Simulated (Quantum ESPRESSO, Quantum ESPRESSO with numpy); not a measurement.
## Carriers in Na3SBr (invented, antiperovskite type)

Aim: where do the bands of Na3SBr (invented, antiperovskite type) have their extrema, how heavy are electrons and holes, and what Seebeck coefficient follows?

Program: Quantum ESPRESSO 7.5. Level of theory: DFT LDA, scalar-relativistic, plane waves, GBRV ultrasoft pseudopotentials. Results are calculated unless marked as measured.

Report form: the programs' logs are mostly left out.

### 1. Set-up

Symmetry: Pm-3m, No. 221, cubic system. Conventional cell: a = 5.720 Å, b = 5.720 Å, c = 5.720 Å, α = 90.00°, β = 90.00°, γ = 90.00°. Br has 12 Na at 4.04 Å nearest. Nearest to S lie 6 Na at 2.86 Å. Nearest to Na lie 2 S at 2.86 Å. Farther neighbours and most contacts between anions are not listed.

### 2. A first look on a coarse mesh

A cheap first run: it tells metal from semiconductor and sets the mesh and the occupations of what follows.

Input file probe.in:

```
&CONTROL
  calculation = 'scf'
  prefix      = 'x'
  outdir      = './tmp'
  pseudo_dir  = './pseudo'
  tprnfor     = .true.
  tstress     = .true.
  verbosity   = 'high'
/
&SYSTEM
  ibrav       = 0
  nat         = 5
  ntyp        = 3
  ecutwfc     = 45.0
  ecutrho     = 270.0
  occupations = 'smearing'
  smearing    = 'gaussian'
  degauss     = 0.01
/
&ELECTRONS
  conv_thr         = 1.0d-07
  mixing_beta      = 0.7
  electron_maxstep = 100
/
ATOMIC_SPECIES
 Br     79.9040  Br.upf
 S      32.0600  S.upf
 Na     22.9898  Na.upf
CELL_PARAMETERS angstrom
     5.720000000    0.000000000    0.000000000
     0.000000000    5.720000000    0.000000000
     0.000000000    0.000000000    5.720000000
ATOMIC_POSITIONS crystal
 Br     0.000000000   0.000000000   0.000000000
 S      0.500000000   0.500000000   0.500000000
 Na     0.500000000   0.500000000   0.000000000
 Na     0.500000000   0.000000000   0.500000000
 Na     0.000000000   0.500000000   0.500000000
K_POINTS automatic
 4 4 4 0 0 0
```

Started as:

```console
$ OMP_NUM_THREADS=1 mpirun -n 4 pw.x -nk 4 -in probe.in > probe.out
```

Wall time 13 s (4 MPI ranks of Intel Xeon Platinum 8488C (Sapphire Rapids), shared host); peak memory 0.18 GiB; 50 s of CPU time.

This step gave:

| Quantity | Value |
| --- | --- |
| free energy | -4849.0511 eV |
| energy per atom | -969.8102 eV |
| volume per atom | 37.43 Å³ |
| pressure | -3.845 GPa |
| gap on the ground-state mesh | 1.938 eV |

The cell starts stretched (-3.8 GPa), and the mesh shows a gap of 1.94 eV.

### 3. Relaxation

Band edges move by tens of meV for each per cent of volume, so cell and ions are relaxed before anything is read from the bands.

Input file relax.in:

```
&CONTROL
  calculation   = 'vc-relax'
  prefix        = 'x'
  outdir        = './tmp'
  pseudo_dir    = './pseudo'
  tprnfor       = .true.
  tstress       = .true.
  forc_conv_thr = 2.0d-05
  etot_conv_thr = 1.0d-07
  nstep         = 40
/
&SYSTEM
  ibrav       = 0
  nat         = 5
  ntyp        = 3
  ecutwfc     = 45.0
  ecutrho     = 270.0
  occupations = 'fixed'
  nbnd        = 22
/
&ELECTRONS
  conv_thr         = 1.0d-11
  mixing_beta      = 0.7
  electron_maxstep = 100
/
&IONS
/
&CELL
  press_conv_thr = 0.1
/
ATOMIC_SPECIES
 Br     79.9040  Br.upf
 S      32.0600  S.upf
 Na     22.9898  Na.upf
CELL_PARAMETERS angstrom
     5.720000000    0.000000000    0.000000000
     0.000000000    5.720000000    0.000000000
     0.000000000    0.000000000    5.720000000
ATOMIC_POSITIONS crystal
 Br     0.000000000   0.000000000   0.000000000
 S      0.500000000   0.500000000   0.500000000
 Na     0.500000000   0.500000000   0.000000000
 Na     0.500000000   0.000000000   0.500000000
 Na     0.000000000   0.500000000   0.500000000
K_POINTS automatic
 4 4 4 0 0 0
```

Started as:

```console
$ OMP_NUM_THREADS=1 mpirun -n 4 pw.x -nk 4 -in relax.in > relax.out
```

The job ended after 2.2 min (4 MPI ranks; peak memory 0.19 GiB).

Step by step:

| step | energy less that of the first step (eV) | largest force (eV/Å) | volume (Å³) |
| --- | --- | --- | --- |
| 1 | 0.0000 | 0.0000 | 187.15 |
| 2 | -0.0866 | 0.0000 | 183.50 |
| 3 | -0.2116 | 0.0000 | 178.12 |
| 4 | -0.3850 | 0.0000 | 170.25 |
| 5 | -0.6084 | 0.0000 | 158.89 |
| 6 | -0.8299 | 0.0000 | 142.81 |
| 7 | -0.8686 | 0.0000 | 129.69 |
| 8 | -0.8754 | 0.0000 | 133.50 |
| 9 | -0.8755 | 0.0000 | 133.11 |
| 10 | -0.8755 | 0.0000 | 133.09 |
| 11 | -0.8699 | 0.0000 | 133.09 |

| conventional cell, symmetrised | before | after | change |
| --- | --- | --- | --- |
| a (Å) | 5.720 | 5.106 | -10.7 % |
| b (Å) | 5.720 | 5.106 | -10.7 % |
| c (Å) | 5.720 | 5.106 | -10.7 % |
| volume (Å³/atom) | 37.43 | 26.62 | -28.9 % |

Numbers from this step:

| Item | Value |
| --- | --- |
| free energy | -4849.9210 eV |
| energy per atom | -969.9842 eV |
| volume per atom | 26.62 Å³ |
| pressure | -0.031 GPa |
| gap on the ground-state mesh | 2.403 eV |

The cell shrank by 28.9 % in volume.

### 4. Ground state

The self-consistent density of the unstrained cell, on which its band runs build.

Input file scf.in:

```
&CONTROL
  calculation = 'scf'
  prefix      = 'x'
  outdir      = './tmp'
  pseudo_dir  = './pseudo'
  tprnfor     = .true.
  tstress     = .true.
/
&SYSTEM
  ibrav       = 0
  nat         = 5
  ntyp        = 3
  ecutwfc     = 45.0
  ecutrho     = 270.0
  occupations = 'fixed'
  nbnd        = 22
/
&ELECTRONS
  conv_thr         = 1.0d-12
  mixing_beta      = 0.7
  electron_maxstep = 100
/
ATOMIC_SPECIES
 Br     79.9040  Br.upf
 S      32.0600  S.upf
 Na     22.9898  Na.upf
CELL_PARAMETERS angstrom
     5.105596298    0.000000000    0.000000000
     0.000000000    5.105596298    0.000000000
     0.000000000    0.000000000    5.105596298
ATOMIC_POSITIONS crystal
 Br     0.000000000   0.000000000   0.000000000
 S      0.500000000   0.500000000   0.500000000
 Na     0.500000000   0.500000000   0.000000000
 Na     0.500000000   0.000000000   0.500000000
 Na     0.000000000   0.500000000   0.500000000
K_POINTS automatic
 4 4 4 0 0 0
```

Started as:

```console
$ OMP_NUM_THREADS=1 mpirun -n 4 pw.x -nk 4 -in scf.in > scf.out
```

Wall time 14 s (4 MPI ranks); peak memory 0.17 GiB.

At this level the gap is 2.40 eV on the k-mesh of the self-consistent run, which can miss the band edges.

### 5. Bands over the whole zone

A mesh of 10×10×10 points at fixed density shows where the extrema lie and feeds the interpolation.

nscf.in, as its differences from scf.in of step 4:

```diff
@@ -1,3 +1,4 @@
 &CONTROL
-  calculation = 'scf'
+  verbosity = 'high'
+  calculation = 'nscf'
   prefix      = 'x'
@@ -5,6 +6,5 @@
   pseudo_dir  = './pseudo'
-  tprnfor     = .true.
-  tstress     = .true.
 /
 &SYSTEM
+  nbnd = 31
   ibrav       = 0
@@ -15,5 +15,6 @@
   occupations = 'fixed'
-  nbnd        = 22
 /
 &ELECTRONS
+  diago_full_acc = .true.
+  diago_thr_init = 1.0d-9
   conv_thr         = 1.0d-12
@@ -37,2 +38,2 @@
 K_POINTS automatic
- 4 4 4 0 0 0
+ 10 10 10 0 0 0
```

Started as:

```console
$ OMP_NUM_THREADS=1 mpirun -n 4 pw.x -nk 4 -in nscf.in > nscf.out
```

Elapsed: 21 s, on 4 MPI ranks; peak memory 0.11 GiB; 83 s of CPU time.

Numbers from this step:

* gap on the band mesh: 2.403 eV

### 6. Bands along a path

Eigenvalues along a path through the zone show the dispersion between the points of the mesh.

A path through the symmetry points, for the eye.

bands.in, as its differences from nscf.in of step 5:

```diff
@@ -2,3 +2,3 @@
   verbosity = 'high'
-  calculation = 'nscf'
+  calculation = 'bands'
   prefix      = 'x'
@@ -37,3 +37,12 @@
  Na     0.000000000   0.500000000   0.500000000
-K_POINTS automatic
- 10 10 10 0 0 0
+K_POINTS crystal
+ 50
+   0.000000000  0.000000000  0.000000000 1
+   0.000000000  0.062500000  0.000000000 1
+   0.000000000  0.125000000  0.000000000 1
+   0.000000000  0.187500000  0.000000000 1
+   0.000000000  0.250000000  0.000000000 1
+   0.000000000  0.312500000  0.000000000 1
+   0.000000000  0.375000000  0.000000000 1
+   0.000000000  0.437500000  0.000000000 1
+      [... 42 more points cut here ...]
```

Started as:

```console
$ OMP_NUM_THREADS=1 mpirun -n 4 pw.x -nk 4 -in bands.in > bands.out
```

The job ended after 19 s (4 MPI ranks; peak memory 0.11 GiB; 77 s of CPU time).

Electronic bands along the path, in eV, zero at the Fermi or highest occupied level of the dense run; v1 is the highest filled band, c1 the lowest empty one:

| point | v4 | v3 | v2 | v1 | c1 | c2 | c3 | c4 |
| --- | --- | --- | --- | --- | --- | --- | --- | --- |
| Γ | -1.36 | 0.00 | 0.00 | 0.00 | 2.40 | 5.04 | 5.04 | 8.01 |
| halfway | -1.27 | -0.55 | -0.11 | -0.11 | 3.34 | 5.38 | 5.55 | 7.65 |
| X | -1.16 | -0.97 | -0.24 | -0.24 | 4.73 | 5.17 | 6.02 | 7.16 |
| halfway | -1.14 | -0.47 | -0.25 | -0.21 | 4.51 | 5.12 | 6.33 | 6.91 |
| M | -1.11 | -0.23 | -0.23 | -0.19 | 4.18 | 4.89 | 6.48 | 6.48 |
| halfway | -1.21 | -0.58 | -0.16 | -0.13 | 3.82 | 5.47 | 6.07 | 7.03 |
| Γ | -1.36 | 0.00 | 0.00 | 0.00 | 2.40 | 5.04 | 5.04 | 8.01 |
| halfway | -1.56 | -0.36 | -0.31 | -0.31 | 4.36 | 6.06 | 6.06 | 6.10 |
| R | -1.54 | -0.82 | -0.82 | -0.82 | 6.19 | 6.19 | 6.19 | 6.74 |
| halfway | -1.36 | -0.55 | -0.42 | -0.22 | 4.90 | 5.49 | 6.01 | 6.54 |
| X | -1.16 | -0.97 | -0.24 | -0.24 | 4.73 | 5.17 | 6.02 | 7.16 |
| jump to R | -1.54 | -0.82 | -0.82 | -0.82 | 6.19 | 6.19 | 6.19 | 6.74 |
| halfway | -1.34 | -0.53 | -0.48 | -0.48 | 5.01 | 5.68 | 6.26 | 6.26 |
| M | -1.11 | -0.23 | -0.23 | -0.19 | 4.18 | 4.89 | 6.48 | 6.48 |

On this path the gap is direct, 2.40 eV, with the valence top at Γ and the conduction bottom at Γ.

### 7. Curvature at the band edges

The curvature is taken from levels at small steps around each extremum, in 13 directions and at two step lengths.

bands.in: that of step 6 with these lines changed.

```diff
@@ -38,11 +38,11 @@
 K_POINTS crystal
- 50
+ 159
    0.000000000  0.000000000  0.000000000 1
-   0.000000000  0.062500000  0.000000000 1
-   0.000000000  0.125000000  0.000000000 1
-   0.000000000  0.187500000  0.000000000 1
-   0.000000000  0.250000000  0.000000000 1
-   0.000000000  0.312500000  0.000000000 1
-   0.000000000  0.375000000  0.000000000 1
-   0.000000000  0.437500000  0.000000000 1
-      [... 42 more points cut here ...]
+   0.006500647  0.000000000  0.000000000 1
+   0.000000000  0.006500647  0.000000000 1
+   0.000000000  0.000000000  0.006500647 1
+   0.004596652  0.004596652  0.000000000 1
+   0.004596652 -0.004596652  0.000000000 1
+   0.004596652  0.000000000  0.004596652 1
+   0.004596652  0.000000000 -0.004596652 1
+      [... 151 more points cut here ...]
```

The job ended after 75 s (4 MPI ranks; peak memory 0.11 GiB; 5 min of CPU time).

This step gave:

```
gap                             : 2.403 eV
least direct gap at the extrema : 2.403 eV
```

Principal masses from central differences at 0.008 and 0.03 1/Å; none where several bands meet, where no mass tensor could be fitted or where the gap at the point is too small for a parabola; 0.04 and 0.08 1/Å away from Γ, extrapolated to zero step, since the plane-wave count jumps with k. Band extrema:

| band | point | k1 | k2 | k3 | valleys in the zone | degeneracy | E - E_VBM (eV) | direct gap there (eV) | m1 (m_e) | m2 (m_e) | m3 (m_e) | DOS mass of one valley (m_e) | conductivity mass (m_e) | non-parabolicity (1/eV) |
| --- | --- | --- | --- | --- | --- | --- | --- | --- | --- | --- | --- | --- | --- | --- |
| conduction | Γ | 0 | 0 | 0 | 1 | 1 | 2.403 | 2.403 | 0.292 | 0.292 | 0.292 | 0.292 | 0.292 | - |
| valence | Γ | 0 | 0 | 0 | 1 | 3 | 0 | 2.403 | - | - | - | - | - | - |
| valence | M | 0 | -0.5 | -0.5 | 3 | 1 | -0.1888 | 4.373 | 0.789 | 11.7 | 11.7 | 4.76 | 2.09 | - |

Cartesian directions of the cell. Directional masses, by row:

| band | point | branch from the edge | offset from the edge (eV) | m along 100 (m_e) | m along 010 (m_e) | m along 001 (m_e) | m along 110 (m_e) | m along 101 (m_e) | m along 011 (m_e) | m along 111 (m_e) |
| --- | --- | --- | --- | --- | --- | --- | --- | --- | --- | --- |
| conduction | Γ | 1 | 0 | 0.292 | 0.292 | 0.292 | 0.292 | 0.292 | 0.292 | 0.293 |
| valence | Γ | 1 | 0 | 2.91 | 2.91 | 2.91 | 3.78 | 3.78 | 3.78 | 3.43 |
| valence | Γ | 2 | 0 | 2.91 | 2.91 | 2.91 | 2.91 | 2.91 | 2.91 | 3.43 |
| valence | Γ | 3 | 0 | 0.426 | 0.426 | 0.426 | 0.412 | 0.412 | 0.412 | 0.407 |
| valence | M | 1 | 0 | 0.787 | 11.3 | 11.3 | 1.47 | 1.47 | 11.3 | 2.11 |
| valence | M | 2 | 0.0454 | 1.32 | 10.2 | 10.2 | 2.33 | 2.33 | - | 6.93 |
| valence | M | 3 | 0.0454 | 1.32 | 1.42 | 1.42 | 1.37 | 1.37 | 1.04 | 1.11 |

Band alignment, in eV, zero at the valence-band maximum:

|  | energy (eV) |
| --- | --- |
| conduction Γ | 2.40 |
| valence Γ | 0.00 |
| valence Γ | 0.00 |
| valence Γ | 0.00 |
| valence M | -0.19 |
| valence M | -0.23 |
| valence M | -0.23 |

The refined gap is 2.403 eV, within a few meV of the value on the ground-state mesh. The valence top is threefold here, which spin–orbit coupling would split.

### 8. Transport from the interpolated bands

Boltzmann transport with one relaxation time: doping only moves the chemical potential, and τ drops out of the Seebeck and Hall coefficients.

This step: DFT LDA, scalar-relativistic, plane waves, GBRV ultrasoft pseudopotentials (Quantum ESPRESSO with numpy post-processing).

This step gave:

| Quantity | Value |
| --- | --- |
| hole density-of-states mass at 300 K | 5.81 m_e, all valleys |
| electron density-of-states mass at 300 K | 0.298 m_e, all valleys; rough where light |
| gap used | 2.403 eV |

Rigid bands, constant relaxation time; rows that the mesh does not resolve are left out; x, y and z agree. Transport, by row, the first 40 of 47 rows:

| T (K) | doping (cm^-3, + holes) | mu - E_VBM (eV) | S x (uV/K) | sigma/tau x (1/(Ω m s)) | kappa_e/tau x (W/(m K s)) | S² sigma/tau x (W/(m K² s)) | R_H, B along z (cm³/C) | Lorenz number (1e-8 V²/K²) | conductivity mass (m_e) | minority/majority carriers | mean S with tau ~ 1/DOS (uV/K) |
| --- | --- | --- | --- | --- | --- | --- | --- | --- | --- | --- | --- |
| 300 | -1.00e21 | 3.313 | -11.5 | 5.48e19 | 3.98e14 | 7.23e9 | -0.00619 | 2.42 | 0.515 | 7.80e-57 | -1.2 |
| 300 | -3.00e20 | 2.872 | -22.8 | 2.09e19 | 1.52e14 | 1.08e10 | -0.0208 | 2.43 | 0.405 | 6.70e-49 | -8.7 |
| 300 | -1.00e20 | 2.646 | -43.6 | 7.97e18 | 5.64e13 | 1.51e10 | -0.0625 | 2.36 | 0.353 | 1.20e-44 | -19.4 |
| 300 | -3.00e19 | 2.514 | -88.6 | 2.60e18 | 1.71e13 | 2.05e10 | -0.209 | 2.19 | 0.325 | 6.90e-42 | -61.8 |
| 300 | -1.00e19 | 2.448 | -154.2 | 8.98e17 | 5.47e12 | 2.14e10 | -0.63 | 2.03 | 0.314 | 2.70e-40 | -117.3 |
| 300 | -3.00e18 | 2.402 | -244.3 | 2.74e17 | 1.58e12 | 1.64e10 | -2.1 | 1.92 | 0.308 | 5.20e-39 | -201.7 |
| 300 | -1.00e18 | 2.369 | -334.7 | 9.21e16 | 5.20e11 | 1.03e10 | -6.29 | 1.88 | 0.306 | 5.60e-38 | -289.9 |
| 300 | -1.00e17 | 2.308 | -531.1 | 9.24e15 | 5.16e10 | 2.61e9 | -62.9 | 1.86 | 0.305 | 6.00e-36 | -485.2 |
| 300 | 1.00e17 | 0.2111 | 925.5 | 8.53e14 | 5.27e9 | 7.31e8 | 106 | 2.06 | 3.3 | 6.10e-36 | 856.8 |
| 300 | 1.00e18 | 0.1515 | 727.1 | 8.53e15 | 5.27e10 | 4.51e9 | 10.6 | 2.06 | 3.3 | 6.10e-38 | 658.4 |
| 300 | 3.00e18 | 0.1231 | 632.5 | 2.56e16 | 1.58e11 | 1.02e10 | 3.53 | 2.06 | 3.3 | 6.70e-39 | 563.8 |
| 300 | 1.00e19 | 0.0918 | 529 | 8.52e16 | 5.27e11 | 2.38e10 | 1.06 | 2.06 | 3.31 | 6.00e-40 | 460.3 |
| 300 | 3.00e19 | 0.0629 | 434.9 | 2.55e17 | 1.58e12 | 4.83e10 | 0.352 | 2.07 | 3.31 | 6.60e-41 | 366.4 |
| 300 | 1.00e20 | 0.0302 | 333.5 | 8.46e17 | 5.30e12 | 9.41e10 | 0.105 | 2.09 | 3.33 | 5.60e-42 | 265.2 |
| 300 | 3.00e20 | -0.0026 | 245.2 | 2.50e18 | 1.61e13 | 1.50e11 | 0.0347 | 2.14 | 3.38 | 5.20e-43 | 177.1 |
| 300 | 1.00e21 | -0.0473 | 161.9 | 7.92e18 | 5.42e13 | 2.08e11 | 0.00995 | 2.28 | 3.56 | 2.80e-44 | 91.6 |
| 600 | -1.00e21 | 3.308 | -22.5 | 5.44e19 | 7.85e14 | 2.74e10 | -0.00621 | 2.4 | 0.518 | 2.10e-28 | -3.4 |
| 600 | -3.00e20 | 2.866 | -45.7 | 2.07e19 | 2.92e14 | 4.33e10 | -0.0208 | 2.35 | 0.408 | 3.70e-24 | -18.7 |
| 600 | -1.00e20 | 2.636 | -84.8 | 7.83e18 | 1.03e14 | 5.64e10 | -0.0626 | 2.2 | 0.36 | 9.50e-22 | -46.6 |
| 600 | -3.00e19 | 2.493 | -154.6 | 2.52e18 | 3.04e13 | 6.02e10 | -0.209 | 2.01 | 0.335 | 5.10e-20 | -113.4 |
| 600 | -1.00e19 | 2.409 | -236.1 | 8.62e17 | 9.91e12 | 4.80e10 | -0.629 | 1.92 | 0.327 | 7.70e-19 | -191.1 |
| 600 | -3.00e18 | 2.336 | -334.7 | 2.61e17 | 2.94e12 | 2.93e10 | -2.1 | 1.87 | 0.324 | 1.00e-17 | -287.5 |
| 600 | -1.00e18 | 2.277 | -427.8 | 8.74e16 | 9.75e11 | 1.60e10 | -6.3 | 1.86 | 0.323 | 9.90e-17 | -379.9 |
| 600 | -1.00e17 | 2.156 | -625.5 | 8.75e15 | 9.73e10 | 3.42e9 | -63 | 1.85 | 0.322 | 1.00e-14 | -577.3 |
| 600 | 1.00e17 | 0.4904 | 1043 | 7.02e14 | 7.27e9 | 7.63e8 | 84.6 | 1.73 | 4.02 | 1.00e-14 | 965.2 |
| 600 | 1.00e18 | 0.3714 | 844.2 | 7.02e15 | 7.27e10 | 5.00e9 | 8.46 | 1.73 | 4.02 | 1.00e-16 | 766.8 |
| 600 | 3.00e18 | 0.3145 | 749.5 | 2.10e16 | 2.18e11 | 1.18e10 | 2.82 | 1.73 | 4.02 | 1.10e-17 | 672.2 |
| 600 | 1.00e19 | 0.2522 | 645.9 | 7.01e16 | 7.27e11 | 2.93e10 | 0.845 | 1.73 | 4.02 | 1.00e-18 | 568.5 |
| 600 | 3.00e19 | 0.1952 | 551.4 | 2.10e17 | 2.18e12 | 6.39e10 | 0.281 | 1.73 | 4.02 | 1.10e-19 | 474.1 |
| 600 | 1.00e20 | 0.1322 | 448.4 | 6.99e17 | 7.23e12 | 1.40e11 | 0.0838 | 1.72 | 4.03 | 1.00e-20 | 371.5 |
| 600 | 3.00e20 | 0.0734 | 355.8 | 2.08e18 | 2.14e13 | 2.63e11 | 0.0275 | 1.72 | 4.07 | 1.10e-21 | 279.8 |
| 600 | 1.00e21 | 0.0045 | 258.4 | 6.74e18 | 6.87e13 | 4.50e11 | 0.00775 | 1.7 | 4.18 | 8.50e-23 | 186.3 |
| 900 | -3.00e20 | 2.856 | -67.7 | 2.04e19 | 4.14e14 | 9.36e10 | -0.0209 | 2.25 | 0.414 | 9.70e-16 | -30 |
| 900 | -1.00e20 | 2.618 | -120.4 | 7.64e18 | 1.43e14 | 1.11e11 | -0.0628 | 2.08 | 0.369 | 6.20e-14 | -73 |
| 900 | -3.00e19 | 2.457 | -201.9 | 2.43e18 | 4.23e13 | 9.90e10 | -0.21 | 1.94 | 0.348 | 1.60e-12 | -152.2 |
| 900 | -1.00e19 | 2.351 | -288.9 | 8.25e17 | 1.40e13 | 6.89e10 | -0.63 | 1.88 | 0.341 | 2.00e-11 | -237.6 |
| 900 | -3.00e18 | 2.249 | -389.7 | 2.50e17 | 4.17e12 | 3.79e10 | -2.1 | 1.86 | 0.339 | 2.40e-10 | -337.6 |
| 900 | -1.00e18 | 2.162 | -483.6 | 8.33e16 | 1.39e12 | 1.95e10 | -6.3 | 1.85 | 0.338 | 2.20e-9 | -431.2 |
| 900 | -1.00e17 | 1.982 | -681.6 | 8.34e15 | 1.39e11 | 3.88e9 | -63 | 1.85 | 0.338 | 2.30e-7 | -629.1 |
| 900 | 1.00e17 | 0.7954 | 1091 | 6.02e14 | 6.81e9 | 7.16e8 | 65.4 | 1.26 | 4.68 | 2.30e-7 | 1040 |

Mean of the diagonal. The Seebeck coefficient by p-type doping:

| p-type doping (cm^-3) | 300 K (μV/K) | 600 K (μV/K) | 900 K (μV/K) |
| --- | --- | --- | --- |
| 1.0e17 | 926 | 1043 | 1091 |
| 1.0e18 | 727 | 844 | 892 |
| 3.0e18 | 632 | 750 | 798 |
| 1.0e19 | 529 | 646 | 694 |
| 3.0e19 | 435 | 551 | 599 |
| 1.0e20 | 334 | 448 | 496 |
| 3.0e20 | 245 | 356 | 402 |
| 1.0e21 | 162 | 258 | 300 |

The density of states has structure finer than the step of the table below, so its rows give means over 0.2 eV, whole bins alone (the curve runs from -1.5 to 3.9 eV). Peaks (eV: height): -1.30: 9.69, -0.46: 13.2, -0.20: 23.9.

Density of states against energy, zero at the valence-band maximum; means over each step:

| energy (eV) | density of states (states/eV/cell) |
| --- | --- |
| -1.4 | 6.55 |
| -1.2 | 6.73 |
| -1.0 | 0.0437 |
| -0.8 | 0.985 |
| -0.6 | 5.12 |
| -0.4 | 9.17 |
| -0.2 | 13.2 |
| 0.0 | 1.44 |
| 0.2 | 0 |
| 0.4 | 0 |
| 0.6 | 0 |
| 0.8 | 0 |
| 1.0 | 0 |
| 1.2 | 0 |
| 1.4 | 0 |
| 1.6 | 0 |
| 1.8 | 0 |
| 2.0 | 0 |
| 2.2 | 0 |
| 2.4 | 0.0153 |
| 2.6 | 0.0750 |
| 2.8 | 0.127 |
| 3.0 | 0.185 |
| 3.2 | 0.241 |
| 3.4 | 0.319 |
| 3.6 | 0.412 |
| 3.8 | 0.528 |

Settings: bands on 10×10×10 points, 416 star functions (5 a point), sums on 70×70×70; no shift of the gap.

The thermal density-of-states mass of electrons, 0.30 mₑ, agrees with 0.29 mₑ from the curvature and the valley count.

### 9. Results

| Quantity | Value |
| --- | --- |
| gap | 2.403 eV, direct |
| valence-band maximum | Γ |
| conduction-band minimum | Γ |
| electron masses (mₑ) | 0.292, 0.292, 0.292 |
| hole masses along [100], from the top branch down (mₑ) | 2.91, 2.91, 0.426 |
| hole masses along [111], from the top branch down (mₑ) | 3.43, 3.43, 0.407 |
| Seebeck coefficient at 300 K, n-type 1e19 cm⁻³ (x, y, z) | -154, -154, -154 µV/K |
| Seebeck coefficient at 300 K, p-type 1e19 cm⁻³ (x, y, z) | 529, 529, 529 µV/K |

Na3SBr (invented, antiperovskite type) has a direct gap of 2.40 eV at this level, from Γ to Γ, with conductivity masses of 0.29 mₑ (from the curvature) for electrons and 3.3 mₑ (thermal average) for holes. The conduction valley is nearly isotropic. The valence top is 3-fold degenerate, so holes have several branches whose masses depend on direction. Spin–orbit coupling, left out here, would split a branch off, which lowers the hole density of states and the p-type Seebeck coefficient. At 1e20 cm⁻³ and 300 K the power factor over τ is larger for holes, by a factor of 6.2; equal relaxation times are assumed, which favours heavy bands. Between 1e17 and 1e18 cm⁻³ the Seebeck coefficient of holes falls by 198 µV/K, the (k/e) ln 10 = 198 µV/K a decade of a non-degenerate gas. Semilocal functionals usually give gaps that are too small, and light masses that are too light along with them. Spin–orbit coupling is left out, which can shift and split bands of the heavier elements. The structure was built on a prototype and is not known to exist; its stability against other structures was not tested. A zone-centre mode is imaginary: this structure is unstable and would distort.

[Launcher and loader lines and one remark on files are left out of these logs.]

[Logs are printed without paths, hosts, clocks, repeated set-up lines and the standing remarks that a program may print on its own settings, such as how far it seeks lower states.]

[Hosts, paths, dates, database ids (printed as entryN), source tags and the programs' standing remarks are cut or masked in the printed files.]
